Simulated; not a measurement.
# Na3Sc (built on the sites of a database entry of LuTl3): phonon inputs changed

Which inputs matter for the phonons of Na3Sc (built on the sites of a database entry of LuTl3), and which break the run?

Program: an electronic-structure code. Level of theory: DFT PBEsol, scalar-relativistic, plane waves, PAW. Results are calculated unless marked as measured.

The structure was built from a prototype and need not be the compound's stable phase.

## (1) The starting structure

The structure is cubic, space group Pm-3m (No. 221). Conventional cell: a = 4.978 Å, b = 4.978 Å, c = 4.978 Å, α = 90.00°, β = 90.00°, γ = 90.00°. Nearest to Sc lie 12 Na at 3.52 Å. Nearest to Na lie 8 Na at 3.52 Å and 4 Sc at 3.52 Å. Farther neighbours are not listed.

## (2) Modes at Γ

The cell comes from relaxations at this level that are not shown. The zone centre comes first: it holds the modes that light can see, as far as symmetry allows. No field response is asked, since the mesh shows no gap.

Input file input.yaml:

```yaml
crystal:
  lattice:
    - [4.9782181759, 0.0, 0.0]
    - [0.0, 4.9782181759, 0.0]
    - [0.0, 0.0, 4.9782181759]
  atoms:
    - { symbol: Sc, position: [0.0, 0.0, 0.0] }
    - { symbol: Na, position: [0.0, 0.5, 0.5] }
    - { symbol: Na, position: [0.5, 0.0, 0.5] }
    - { symbol: Na, position: [0.5, 0.5, 0.0] }
kpoints:
  mp_grid: { grid: [8, 8, 8] }
hamiltonian:
  xc: pbesol
scf:
  occupations: { method: methfessel_paxton, width: 0.15 }
output:
  eigenvalues: true
phonons:
  method: dfpt
```

Started as:

```
> dft run input.yaml --threads 8 --pin off --max-ram 14336MiB --backend cpu --events-out ev --progress --plain --runs-dir out
```

Numbers of over 12 decimals in the logs are rounded to 6 here.

What it wrote:

```text
zone centre: on kpoints.mp_grid the ground state, and the responses unless they are solved on pairs of k-points, stand on 125 of the mesh's 512 k-points, reduced under 8 symmetry operations, with k and −k counted as one. Each operation leaves every solved displacement unchanged or reverses it
Engine: dft, aarch64-unknown-linux-gnu
Pseudopotentials: kind: paw
Pseudopotential: Sc, paw, valence charge 11, recommended cutoff 420 eV (normal), Sc.paw
Pseudopotential: Na, paw, valence charge 9, recommended cutoff 420 eV (normal), Na.paw
Functional definition: PBEsol
  exchange = pbesol_x
  correlation = pbesol_c
Crystal: 4 atoms, lattice volume = 123.373 Å³
Basis set: ecut = 420 eV, 2469 PW (Γ), exchange–correlation on 72×72×72 points (8 copies of the dense FFT grid, shifted against one another)
Bands: 23, of which v1, the nominal top of the filled ones, is band 19 counted from 1 (18 counted from 0)
Symmetry: 48 space group operations
k-points: 125 of 512 (irreducible under 8 space group operations)
Non-local potential: Sc, projectors of the file, l = 0: 3, l = 1: 2, l = 2: 3, l = 3: 1
Non-local potential: Na, projectors of the file, l = 0: 3, l = 1: 2, l = 2: 1
PAW form: soft (Blöchl's): semilocal exchange-correlation on the pseudo side does not see the compensation charge
PAW frozen core: Sc, regenerated for the run's functional, and the local potential with it (the file was generated under x = pbe(κ = 0.804, μ = 0.219515), c = pbe(β = 0.066725))
PAW frozen core: Na, regenerated for the run's functional, and the local potential with it (the file was generated under x = pbe(κ = 0.804, μ = 0.219515), c = pbe(β = 0.066725))
PAW one-centre angular grid: Sc, 590 points (default); XC on 64 Gauss nodes
PAW one-centre angular grid: Na, 110 points (default); XC on 64 Gauss nodes
Initial density: superposition of atomic densities (neutral atoms: chi_scale 0, normalization atom), corrected by the library's trained network
Initial wavefunctions: pseudopotential atomic-orbital guess
Functional: x = pbesol(κ = 0.804, μ = 0.123457), c = pbesol(β = 0.046)
SCF iter   1: F=—  HF=-6537.189056 eV  |F-HF|=—  |Δ(HF+E_count)|=         —  Δρ=2.99e-3  dr2=7.64e-3  ethr=1.77e-3  ⟨swp⟩=4.7  Hψ=22771  notcnv=0
automatic band count: the SCF goes on with 27 bands, as 23 were too few: the levels above may hold too much charge
preconditioner: auto → Kerker (q_TF=auto, 2.242 Å⁻¹)  [metal: Δε(μ)=0.015 eV  Ē_g=2.928 eV  σ=0.150 eV  W_gap=0.08  n_scr=26 (ndim 8)  ℏωp=8.2 eV  f_vac=0.000  D(μ)=5.44/eV (n_scr^D=56)]
SCF iter   2: F=—  HF=-6537.187139 eV  |F-HF|=—  |Δ(HF+E_count)|=   1.92e-3  S|Δr|=    0.00e0  Δρ=1.42e-3  dr2=2.90e-3  ethr=2.01e-5  ⟨swp⟩=2.9  Hψ=6523  notcnv=0
SCF iter   3: F=—  HF=-6537.187056 eV  |F-HF|=—  |Δ(HF+E_count)|=   8.30e-5  S|Δr|=    0.00e0  Δρ=5.29e-4  dr2=7.04e-4  ethr=7.64e-6  ⟨swp⟩=1.4  Hψ=3314  notcnv=0
SCF iter   4: F=—  HF=-6537.186976 eV  |F-HF|=—  |Δ(HF+E_count)|=   8.00e-5  S|Δr|=    0.00e0  Δρ=1.38e-4  dr2=5.38e-5  ethr=1.85e-6  ⟨swp⟩=1.8  Hψ=3470  notcnv=0
SCF iter   5: F=—  HF=-6537.186965 eV  |F-HF|=—  |Δ(HF+E_count)|=   1.11e-5  S|Δr|=    0.00e0  Δρ=3.57e-5  dr2=3.47e-6  ethr=1.42e-7  ⟨swp⟩=1.9  Hψ=3466  notcnv=0
SCF iter   6: F=—  HF=-6537.186963 eV  |F-HF|=—  |Δ(HF+E_count)|=   2.35e-6  S|Δr|=    0.00e0  Δρ=9.96e-6  dr2=3.06e-7  ethr=9.13e-9  ⟨swp⟩=1.4  Hψ=3345  notcnv=0
SCF iter   7: F=—  HF=-6537.186963 eV  |F-HF|=—  |Δ(HF+E_count)|=   2.18e-8  S|Δr|=    0.00e0  Δρ=2.90e-6  dr2=1.17e-8  ethr=8.04e-10  ⟨swp⟩=2.0  Hψ=3558  notcnv=0
SCF iter   8: F=—  HF=-6537.186963 eV  |F-HF|=—  |Δ(HF+E_count)|=   3.32e-9  S|Δr|=    0.00e0  Δρ=6.69e-7  dr2=7.90e-10  ethr=3.08e-11  ⟨swp⟩=2.1  Hψ=3924  notcnv=0
SCF iter   9: F=—  HF=-6537.186963 eV  |F-HF|=—  |Δ(HF+E_count)|=  3.46e-11  S|Δr|=    0.00e0  Δρ=1.35e-7  dr2=3.40e-11  ethr=2.08e-12  ⟨swp⟩=1.8  Hψ=3456  notcnv=0
SCF iter  10: F=-6537.186963 eV  HF=-6537.186963 eV  |F-HF|=0.00e0  |Δ(HF+E_count)|=  4.55e-12  S|Δr|=    0.00e0  Δρ=2.05e-8  dr2=5.64e-13  ethr=1.00e-12  ⟨swp⟩=7.9  Hψ=13102  notcnv=0
SCF 1 converged in 10 iterations: F = -6537.186963 eV  dr2 = 5.64e-13
  greatest PAW one-centre occupation: 0.999 electrons in one spin orbital (limit 2), on the Na atom at site 3 (counted from 0), in its partial waves of l = 0
DFPT response loops at Γ: preconditioner auto → Kerker (q_TF=auto, 2.242 Å⁻¹) (partly filled bands, converged f_vac=0.000); β = 1.00, the filter's whole step (`scf.mixing.beta` (0.50) is not read by the response loops under this deck's `scf.mixing.preconditioner`; to damp them name `kerker` or `kerker_dos`, under which they read `scf.mixing.beta`, and type it under 1.00, their step now; both keys bind the ground state too); Broyden in place of MSR1
SCF converged after 10 iterations
Stability not checked: this state was not tested for a lower state beside it, because cold or Methfessel-Paxton smearing, or corrected tetrahedra, fill the levels in a way that the test cannot read (fill_not_monotonic; see scf.lower_state_search)
Free energy (F): -6537.186963 eV
Harris-Foulkes:  -6537.186963 eV  (|F-HF|=0.00e0)
Internal energy: -6537.185484 eV  (E = F + TS)
E sigma→0 (E₀):  -6537.186593 eV
Entropy (-TS):   -0.001479 eV (-0.370 meV/atom)
Fermi energy:    3.493430 eV
Step filling:    the computed levels leave a gap of 0.0000 eV = 0.0 smearing widths at the electron count; against every level under it full and every level over it empty, smearing changes F+E_penalty+E_count by +0.103 meV and its σ→0 estimate by +0.473 meV
--- Per-component energies (eV) ---
  E_band       = -896.933516
  E_kinetic    = 618.371113
  E_local      = -5114.395129  (includes V_loc(G=0)·N_el)
  E_nonlocal   = 433.875290
  E_hartree    = 1835.288535
  E_xc         = -214.583362
  E_vxc        = -272.278033  (∫ρ·V_xc dr)
  E_paw        = -1692.487804  (= ΣΔE_a)
  E_vpaw       = -233.083723  (= ΣTr[D̂ρ^β])
  E_aug_tail   = -0.000092  (compensation charges beyond the density's cutoff)
  E_ewald      = -2403.547143
  E_core_change = 0.293106  (= ΣΔE_core)
  E_smearing   = -0.001479  (= −TS)
  E_closure    = -0.000000  (closes the sum)
  Σ components = -6537.186963   (vs F -6537.186963, Δ=0.00e0)
--- Band table (eV; the first three rows and the last of 125) ---
  k-point 0: bands = [... 15 lower, -20.5674, -0.3860, 3.4093, 3.4093, 4.2723, 4.2723, 4.2723, 5.3937, ... 4 higher]
  k-point 1: bands = [... 15 lower, -20.5679, -0.2859, 3.3155, 3.4317, 4.2019, 4.2019, 4.2786, 4.7981, ... 4 higher]
  k-point 2: bands = [... 15 lower, -20.5691, 0.0095, 2.8270, 3.4871, 4.0695, 4.0695, 4.2940, 4.4071, ... 4 higher]
  k-point 124: bands = [... 15 lower, -20.5588, 3.2139, 3.2139, 3.2139, 3.8360, 3.8697, 3.8697, 3.8697, ... 4 higher]
--- Phonons (Γ-DFPT): 3 representative perturbations + reference, on 125 of 512 k-points (Σ response iterations 9) ---
  k mesh reduced under 8 symmetry operations, with k and −k counted as one. Each operation leaves every solved displacement unchanged or reverses it
  ASR residual: 2.169e-5 → 0.000e0 eV/Å²; symmetrization residual: 6.366e-6 eV/Å²
  ASR residual per site (eV/Å²): 1.54e-5 2.17e-5 2.17e-5 2.17e-5
  Γ frequencies (cm⁻¹): 0.00 0.00 0.00 111.68 111.68 111.68 134.55 134.55 134.55 175.53 175.53 175.53
  non-analytic LO–TO correction: not included (Born effective charges unavailable; polar crystals: no LO–TO splitting at Γ)
```

Run time: 23 s. Hardware: 8 threads of Arm Neoverse V1, shared host; peak memory 1.5 GiB; 2.6 min of CPU time.

Reading the cycles: dr2 is the Hartree energy of the density residual (eV), the measure of convergence; HF is the Harris–Foulkes estimate of the energy, which meets the free energy F at convergence.

Numbers from this step:

| Quantity | Value |
| --- | --- |
| volume per atom | 30.84 Å³ |
| gap on the k-mesh | 0 eV |
| sum-rule residual before enforcement | 2.17e-5 eV/Å² |
| point group | m-3m |
| highest optical mode at the zone centre (no LO-TO term) | 175.5 cm⁻¹ |
| lowest optical zone-centre mode | 111.7 cm⁻¹ |

Patterns of degenerate modes are one choice out of their space. The modes at Γ (shares of kinetic energy by element, %):

```
mode  frequency (cm⁻¹)  symmetry  Sc %  Na %
   1               0.0  acoustic    39    61
   2               0.0  acoustic    39    61
   3               0.0  acoustic    39    61
   4             111.7       T1u    35    65
   5             111.7       T1u    35    65
   6             111.7       T1u    35    65
   7             134.6       T2u     0   100
   8             134.6       T2u     0   100
   9             134.6       T2u     0   100
  10             175.5       T1u    26    74
  11             175.5       T1u    26    74
  12             175.5       T1u    26    74
```

Displacements in mode 5 (111.7 cm⁻¹), the largest set to 1:
```
Sc1  0.04  0.02 -0.52
Na2 -0.08  0.00  0.01
Na3  0.00 -0.04  0.01
Na4  0.00  0.00  1.00
```

Displacements in mode 9 (134.6 cm⁻¹), the largest set to 1:
```
Sc1  0.00  0.00  0.00
Na2  0.00 -0.06  1.00
Na3  0.21  0.00 -1.00
Na4 -0.21  0.06  0.00
```

Before it was imposed, the acoustic sum rule was missed by 2.2e-5 eV/Å². Small misses are needed for a sound result but don't prove that mesh and cutoff are converged. The lowest optical mode is real, 112 cm⁻¹.

## (3) The dispersion

Stability and thermal properties need the whole zone. Linear response on a 2×2×2 q mesh gives force constants as far as a supercell of that size would.

input.yaml, as its differences from that of step 2:

```diff
@@ -20 +20,8 @@
   method: dfpt
+  qmesh: [2, 2, 2]
+  temperatures: { t_max: 1000, t_step: 50 }
+  qpath:
+    path:
+      - [[0.0, 0.0, 0.0], [0.0, 0.5, 0.0], [0.5, 0.5, 0.0], [0.0, 0.0, 0.0], [0.5, 0.5, 0.5], [0.0, 0.5, 0.0]]
+      - [[0.5, 0.5, 0.5], [0.5, 0.5, 0.0]]
+    npoints: 10
```

What it wrote:

```text
[...]
Crystal: 4 atoms, lattice volume = 123.373 Å³
Basis set: ecut = 420 eV, 2469 PW (Γ), exchange–correlation on 72×72×72 points (8 copies of the dense FFT grid, shifted against one another)
Bands: 23, of which v1, the nominal top of the filled ones, is band 19 counted from 1 (18 counted from 0)
Symmetry: 48 space group operations
k-points: 35 of 512
[...]
SCF iter   1: F=—  HF=-6537.189081 eV  |F-HF|=—  |Δ(HF+E_count)|=         —  Δρ=2.99e-3  dr2=7.64e-3  ethr=1.77e-3  ⟨swp⟩=4.8  Hψ=6457  notcnv=0
[...]
SCF iter  10: F=-6537.186963 eV  HF=-6537.186963 eV  |F-HF|=9.09e-13  |Δ(HF+E_count)|=  7.28e-12  S|Δr|=    0.00e0  Δρ=2.11e-8  dr2=5.84e-13  ethr=1.00e-12  ⟨swp⟩=7.9  Hψ=3710  notcnv=0
SCF 1 converged in 10 iterations: F = -6537.186963 eV  dr2 = 5.84e-13
[...]
iter 1 solved again at ethr=8.72e-9 eV; its pass at ethr=3.10e-3 eV (dr2=3.31e-6 eV) is discarded
[...]
SCF iter   5: F=-6537.186963 eV  HF=-6537.186963 eV  |F-HF|=6.37e-12  |Δ(HF+E_count)|=  2.73e-12  S|Δr|=    0.00e0  Δρ=3.57e-8  dr2=3.38e-12  ethr=1.00e-12  ⟨swp⟩=1.0  Hψ=1750  notcnv=0
SCF 2 converged in 5 iterations: F = -6537.186963 eV  dr2 = 3.38e-12
[...]
phonons: the bands overlap, so this run is a metal and interpolates without the dipole-dipole term. If the crystal is really an insulator or semiconductor, its LO-TO splitting is missing
NSCF: frozen V_eff on 35 k-points
[...]
DFPT response loops at q = (0, 0, 0) (fractional): preconditioner auto → Kerker (q_TF=auto, 2.242 Å⁻¹) (partly filled bands, converged f_vac=0.000); β = 1.00, the filter's whole step (`scf.mixing.beta` (0.50) is not read by the response loops under this deck's `scf.mixing.preconditioner`; to damp them name `kerker` or `kerker_dos`, under which they read `scf.mixing.beta`, and type it under 1.00, their step now; both keys bind the ground state too); Broyden in place of MSR1
[...]
SCF converged after 10 iterations
[...]
Free energy (F): -6537.186963 eV
[...]
Internal energy: -6537.185484 eV  (E = F + TS)
E sigma→0 (E₀):  -6537.186593 eV
Entropy (-TS):   -0.001479 eV (-0.370 meV/atom)
Fermi energy:    3.493430 eV
[...]
--- Band table (eV; the first three rows and the last of 35) ---
  k-point 0: bands = [... 15 lower, -20.5674, -0.3860, 3.4093, 3.4093, 4.2723, 4.2723, 4.2723, 5.3937, ... 4 higher]
  k-point 1: bands = [... 15 lower, -20.5679, -0.2859, 3.3155, 3.4317, 4.2019, 4.2019, 4.2786, 4.7981, ... 4 higher]
  k-point 2: bands = [... 15 lower, -20.5691, 0.0095, 2.8270, 3.4871, 4.0695, 4.0695, 4.2940, 4.4071, ... 4 higher]
  k-point 34: bands = [... 15 lower, -20.5588, 3.2139, 3.2139, 3.2139, 3.8360, 3.8697, 3.8697, 3.8697, ... 4 higher]
--- Phonons (Γ-DFPT): 3 representative perturbations + reference (Σ response iterations 9) ---
  ASR residual: 2.291e-5 → 0.000e0 eV/Å²; symmetrization residual: 7.094e-6 eV/Å²
  ASR residual per site (eV/Å²): 4.88e-6 2.29e-5 2.29e-5 2.29e-5
[...]
--- Phonons (arbitrary-q DFPT): 4 irreducible q on the 2×2×2 mesh ---
  q = [0.0000, 0.0000, 0.0000] (star 1, of the zone-centre solve; hermiticity 7.01e-6, symmetrization 4.49e-12): -0.00 0.00 0.00 111.68 111.68 111.68 134.55 134.55 134.55 175.53 175.53 175.53
  q = [0.0000, 0.0000, -0.5000] (star 3, 7 solved perturbations in 775 linear systems a pass and spin channel, the states on 125 of 512 k-point pairs; hermiticity 4.02e-6, symmetrization 4.71e-12): 71.39 82.14 82.14 92.78 92.78 112.13 124.33 134.25 150.15 150.15 158.83 158.83
[...]
sum rule: each row above includes the acoustic sum rule's correction from the zone centre's row sums; it moved no ω² by more than (0.52 cm⁻¹)²
  mesh force constants: q→R imaginary residual 1.85e-17; ASR residual 2.291e-5 → 0.000e0 eV/Å²; symmetrization residual 2.665e-15 eV/Å²
  interpolated dispersion: 62 rows × 12 modes
  density of states and harmonic sums: on the 14×14×14 q-mesh, interpolated from the force constants of a 2×2×2 supercell (no non-analytic term)
  largest difference from the sums on the solved wave vectors: F 4.62e-2 eV, S 7.84e-5 and C_V 3.22e-5 eV/K
  zero-point energy: 0.083538 eV/cell   skipped modes (ω ≤ 0): 3   left out of the sums: 9.11e-5 of the cell's modes: C_V's classical limit lies that fraction below 3 k_B per atom; for a crystal, a wire or a layer, F and S can be off by more, and a phonons.interpolated_qmesh denser along its periods is the remedy for the sampling
```

Run time: 97 s. Hardware: 8 threads; peak memory 1.3 GiB.

Numbers from this step:

```
sum-rule residual before enforcement                    : 2.29e-5 eV/Å²
lowest frequency on the path                            : 0 cm⁻¹
highest frequency on the path or at a solved wavevector : 175.5 cm⁻¹
mean frequency                                          : 112.3 cm⁻¹
Debye temperature (second moment)                       : 222 K
logarithmic mean frequency                              : 102.2 cm⁻¹
lowest mode on the q mesh (acoustic modes at Γ apart)   : 7.09 cm⁻¹
zero-point energy per atom                              : 20.88 meV
heat capacity at 300 K                                  : 24.27 J/(mol atoms K)
vibrational entropy at 300 K                            : 43.08 J/(mol atoms K)
```

Frequencies (cm⁻¹) solved at each irreducible wavevector; negative means imaginary. Frequencies by wavevector, by row:

```
q in reciprocal lattice units  star  mode 1  mode 2  mode 3  mode 4  mode 10  mode 11  mode 12
                        0 0 0     1       0       0       0   111.7    175.5    175.5    175.5
                     0 0 -0.5     3    71.4    82.1    82.1    92.8    150.2    158.8    158.8
                  0 -0.5 -0.5     3    36.2    36.2    61.5   100.6    144.8    144.8    152.8
               -0.5 -0.5 -0.5     1     7.1     7.1     7.1    61.6      167      167    170.5
```

Symmetry leaves 4 wavevectors to solve. The lowest mode among them, the acoustic zeros apart, lies at q = (-0.5, -0.5, -0.5) and is real, 7.1 cm⁻¹.

(Part 1 of 2 ends here.)

[Logs are printed without paths, hosts, clocks, repeated set-up lines and the standing remarks that a program may print on its own settings, such as how far it seeks lower states.]

[Hosts, paths, dates, database ids (printed as entryN), source tags and the programs' standing remarks are cut or masked in the printed files.]
